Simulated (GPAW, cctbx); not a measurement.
## VPt3: deformation density and structure factors from DFT

Aim: compute the bonding part of the density of VPt3, find which reflections carry it, and see how it biases an ordinary refinement.

The structure was built from the Cu3Au structure type, with a starting volume within about 10 % of a database entry's, and then relaxed; it need not be the stable form. All numbers below are calculated.

**1. Relax the structure**

The density hangs on the geometry, so cell and atoms are relaxed first, with the symmetry held. The cutoff is set higher than for the density because stress converges slowly with plane waves.

Settings: GPAW 26.7.0, PBE, 570 eV, 5×5×5 k-points, Fermi–Dirac width 0.1 eV, spin-polarised, BFGS to 0.03 eV/Å.

```text
cell
1.0
     3.781998699    0.000000000    0.000000000
     0.000000000    3.781998699    0.000000000
     0.000000000    0.000000000    3.781998699
V Pt
1 3
Direct
0.000000000 0.000000000 0.000000000
0.000000000 0.500000000 0.500000000
0.500000000 0.000000000 0.500000000
0.500000000 0.500000000 0.000000000
```

```console
$ OMP_NUM_THREADS=1 mpirun -n 4 gpaw python run.py > gpaw.log
```

```text
BFGS:    0      -29.076475        2.835923
BFGS:    1      -29.366251        1.937310
BFGS:    2      -29.647690        0.256984
BFGS:    3      -29.653658        0.029969
cell  3.9179 3.9179 3.9179  90.00 90.00 90.00
volume 60.140 A^3, largest force 0.000 eV/A, largest stress 0.32 GPa
```

After 3 steps the volume has changed by +11.2 % and the energy by -0.577 eV; the largest stress left is 0.32 GPa. It took 81 s on 4 cores of Arm Neoverse N1 (shared host), peak memory 0.88 GiB.

Relaxed structure: Pm-3m (no. 221), a = 3.9179 Å, b = 3.9179 Å, c = 3.9179 Å, α = 90.00°, β = 90.00°, γ = 90.00°.

```
atom  mult.  x    y    z
 Pt1      3  0  1/2  1/2
  V1      1  0    0    0
```

**2. Density and charge transfer**

X-rays see the whole electron density, so the PAW density is rebuilt with its core regions. Subtracting spherical free atoms from the same code cancels the cores and leaves the deformation density Δρ, the part due to bonding.

Settings: PBE, 450 eV, 6×6×6 k-points, Fermi–Dirac width 0.1 eV, spin-polarised; primitive cell of 4 atoms.

```console
$ OMP_NUM_THREADS=1 mpirun -n 4 gpaw python run.py > gpaw.log
```

```text
|iter:   1|       0s |  -33.416234 | +0.34 |       |  +2.0014|
|iter:   2|       2s |  -31.196213 | -1.45 | -0.92 |  +2.0034|
|iter:   3|       3s |  -30.387790 | -2.18 | -1.14 |  +1.9483|
...
|iter:  11|      16s |  -29.528925c| -5.98 | -3.81 |  +1.3340|
|iter:  12|      17s |  -29.528938c| -7.05 | -4.00c|  +1.3347|
|iter:  13|      18s |  -29.528941c| -7.60c| -4.65c|  +1.3348|
```

```text
grid (40, 40, 40)  electrons 257.000  moved by bonding 1.052 e
deformation density beyond 0.5 A of the nuclei: max 0.054, min -0.221 e/A^3
atom        x       y       z   Voronoi charge  moment
Pt1    0.0000  0.5000  0.5000      0.042      -0.08
Pt2    0.5000  0.0000  0.5000      0.042      -0.08
Pt3    0.5000  0.5000  0.0000      0.042      -0.08
V 4    0.0000  0.0000  0.0000     -0.126       1.41
mean inner potential of superposed free atoms 32.181 V
total magnetic moment 1.335 muB
```

Deformation density in a plane through the shortest contact of the Pt atom at the origin, in 0.01 e/Å³ (clipped at ±99); x from -1.6 to 4.4 Å, y from 2.4 down to -2.4 Å:

```text
  3   3  -3  -4   .   7  -4   2   2  -4   7   .  -4  -3   3   3
  2   2   0  -3 -11  -4  -2   2   2  -2  -4 -11  -3   0   2   2
  2   2   2   3   2   2   2   1   1   2   2   2   3   2   2   2
  2   1   2   3   3   2   2   1   1   2   2   3   3   2   1   2
  2   2   0  -3  -9  -4  -2   2   2  -2  -4  -9  -3   0   2   2
  3   3  -3  -4   .   6  -4   2   2  -4   6   .  -4  -3   3   3
  2   3  -9   .   .   . -10   3   3 -10   .   .   .  -9   3   2
  2   2  -4   5   .  -4  -3   3   3  -3  -4   .   5  -4   2   2
  2   2  -1  -4  -9  -3   0   2   2   0  -3  -9  -4  -1   2   2
  1   1   2   2   3   3   2   2   2   2   3   3   2   2   1   1
  1   1   2   2   2   3   2   2   2   2   3   2   2   2   1   1
  2   2  -2  -4 -11  -3   0   2   2   0  -3 -11  -4  -2   2   2
  2   2  -4   6   .  -3  -3   3   3  -3  -3   .   6  -4   2   2
```

Atoms in or within 0.15 Å of the plane: Pt (0.0, 0.0), Pt (2.8, 0.0) Å. Dots mark points within about 0.45 Å of a nucleus; large values next to them are atomic features.

V gains most (-0.13 e) and Pt loses most (+0.04 e), which isn't the order of electronegativity: valence and coordination count too, and Voronoi cells cut space at the midplane whatever the atoms' sizes. Along the shortest contact from the Pt atom at the map's origin, Pt–Pt at 2.77 Å, Δρ is +0.05 e/Å³ at the midpoint: little piles up between the atoms, as is usual in a metallic crystal, which this run finds. At the midpoints of other shortest contacts it is +0.04 (Pt–V, 2.77 Å) e/Å³. Point values carry grid noise of about 0.01 e/Å³. The cell's moment is 1.33 μB; the largest inside an atomic sphere is 1.41 μB. The run needed 13 iterations, 30 s.

**3. From the density to structure factors**

The Fourier components of Δρ, added to those of the free atoms, give the static X-ray structure factors; the Mott–Bethe relation turns them into the Fourier components V of the potential that fast electrons feel.

```text
static structure factors of the conventional cell: F in electrons, V (Mott-Bethe) in volts
   h  k  l      d  |F| table  |F| free   |F| DFT   change   |V| free  |V| DFT  change %
   0  1  0  3.9179    52.651    52.579    52.401   -0.178     2.833    3.041      7.4
   0  1  1  2.7704    50.229    50.246    50.149   -0.097     2.781    2.837      2.0
   1  1  1  2.2620   210.126   209.931   209.317   -0.614    18.355   18.595      1.3
   0  2  0  1.9589   201.094   200.867   200.312   -0.555    16.417   16.580      1.0
   0  2  1  1.7521    45.239    45.212    45.182   -0.030     2.290    2.297      0.3
   1  2  1  1.5995    44.029    43.982    43.933   -0.049     2.148    2.158      0.4
   0  2  2  1.3852   175.639   175.464   175.469    0.006    11.924   11.923     -0.0
   0  3  0  1.3060    41.064    41.019    41.043    0.024     1.817    1.814     -0.2
   1  2  2  1.3060    41.064    41.019    41.037    0.017     1.817    1.815     -0.1
   0  3  1  1.2389    40.232    40.197    40.258    0.062     1.732    1.725     -0.4
   1  3  1  1.1813   162.543   162.522   162.650    0.129    10.048   10.034     -0.1
   2  2  2  1.1310   158.882   158.900   158.981    0.081     9.564    9.556     -0.1
   0  3  2  1.0866    38.061    38.045    38.106    0.061     1.526    1.520     -0.4
   1  3  2  1.0471    37.423    37.408    37.468    0.059     1.470    1.465     -0.3
```

The largest X-ray change is -0.61 e on 111, 0.3 % of |F|. For electrons V goes as (Z − F)/g², so a change of F counts against Z − F, which is small at low angle and wherever the atoms' terms cancel: |V| of 010 moves by +7.4 % (2.83 to 3.04 V) against -0.3 % in |F|. The tabulated Hartree–Fock atoms differ from the free DFT atoms by up to 0.23 e, so the choice of reference atom matters too.

**4. The functional ladder**

The same geometry is run with other functionals, to see whether the bonding signal is larger than the spread between approximations. Free atoms are LDA for LDA and PBE otherwise; meta-GGAs and hybrids keep PBE cores. Any other changed setting is in the row's label.

```
   run  ΔF 111 (e)  ΔF 020 (e)  ΔF 010 (e)  q(V) (e)  moved (e)  time
   PBE      -0.614      -0.555      -0.178    -0.126      1.052  30 s
   LDA      -0.612      -0.571      -0.172    -0.118      1.026  30 s
r2SCAN      -0.534      -0.472      -0.140    -0.058      1.066  80 s
```

At the base's settings ΔF(111) spans -0.614 to -0.534 e, a spread of 13 % of the PBE value; over the three listed reflections the spread is at most 21 %, so sign and size hold across the functionals. Times are from shared hosts.

**5. What a spherical-atom refinement makes of it**

Routine crystallography fits spherical atoms. To see the bias, intensities are simulated from tabulated atoms plus the DFT change ΔF, so that bonding alone can misfit (3886 reflections of the full sphere, merged to the counts below, to 0.4 Å, 1.5 % proportional noise plus counting noise, assumed isotropic U as listed, Δρ smeared by the mean U) and refined with cctbx over different ranges.

```
                    range  data      R1  GooF  U Pt1 (true 0.0043)  U V1 (true 0.0068)  largest shift (Å)  Δρ max, min (e/Å³)
                 all data   131  0.0023  0.86               0.0043              0.0068             0.0000         0.48, -0.71
 low resolution, d > 0.84    22  0.0024  0.88               0.0043              0.0065             0.0000         0.18, -0.42
     high order, d < 0.75   101  0.0024  0.87               0.0043              0.0068             0.0000         0.48, -0.27
occupancies free, d > 0.7    33  0.0021  0.82               0.0043              0.0068             0.0000         0.24, -0.40
```

With all data GooF is 0.86, so at this noise the bonding hardly shows; the top residual peak, near noise level, lies 0.81 Å from V and 2.27 Å from Pt. No U is off by more than 3 s.u. at low resolution. Symmetry fixes every coordinate, so the shifts are zero by construction. With Pt1 held at 1 and the scale free, the other occupancies refine to V1 1.004(0.005), within three s.u. of full.

**6. Answer**

Bonding moves 1.05 e in the primitive cell of VPt3 and changes the structure factors of the conventional cell in the table above by at most 0.61 e (111, 0.3 %), and among reflections above 2 % of the strongest by up to 0.3 % (010). The shortest bond, Pt–Pt, has Δρ = +0.05 e/Å³ at its midpoint, with no localised bond charge. At the base's settings ΔF(111) spans -0.614 to -0.534 e, a spread of 13 % of the PBE value; over the three listed reflections the spread is at most 21 %, so sign and size hold across the functionals. With all data GooF is 0.86, so at this noise the bonding hardly shows. Limits: static density, frozen cores, no spin–orbit coupling; a ferromagnetic start is the only order tried, and the real ground state may be antiferromagnetic or insulating.

[Outputs are excerpts: Python notices, other lines and further rows are left out; steps that failed or that the build refused (PBEsol, TPSS) are not shown.]

[Logs are printed without paths, hosts, clocks, repeated set-up lines and the standing remarks that a program may print on its own settings, such as how far it seeks lower states.]
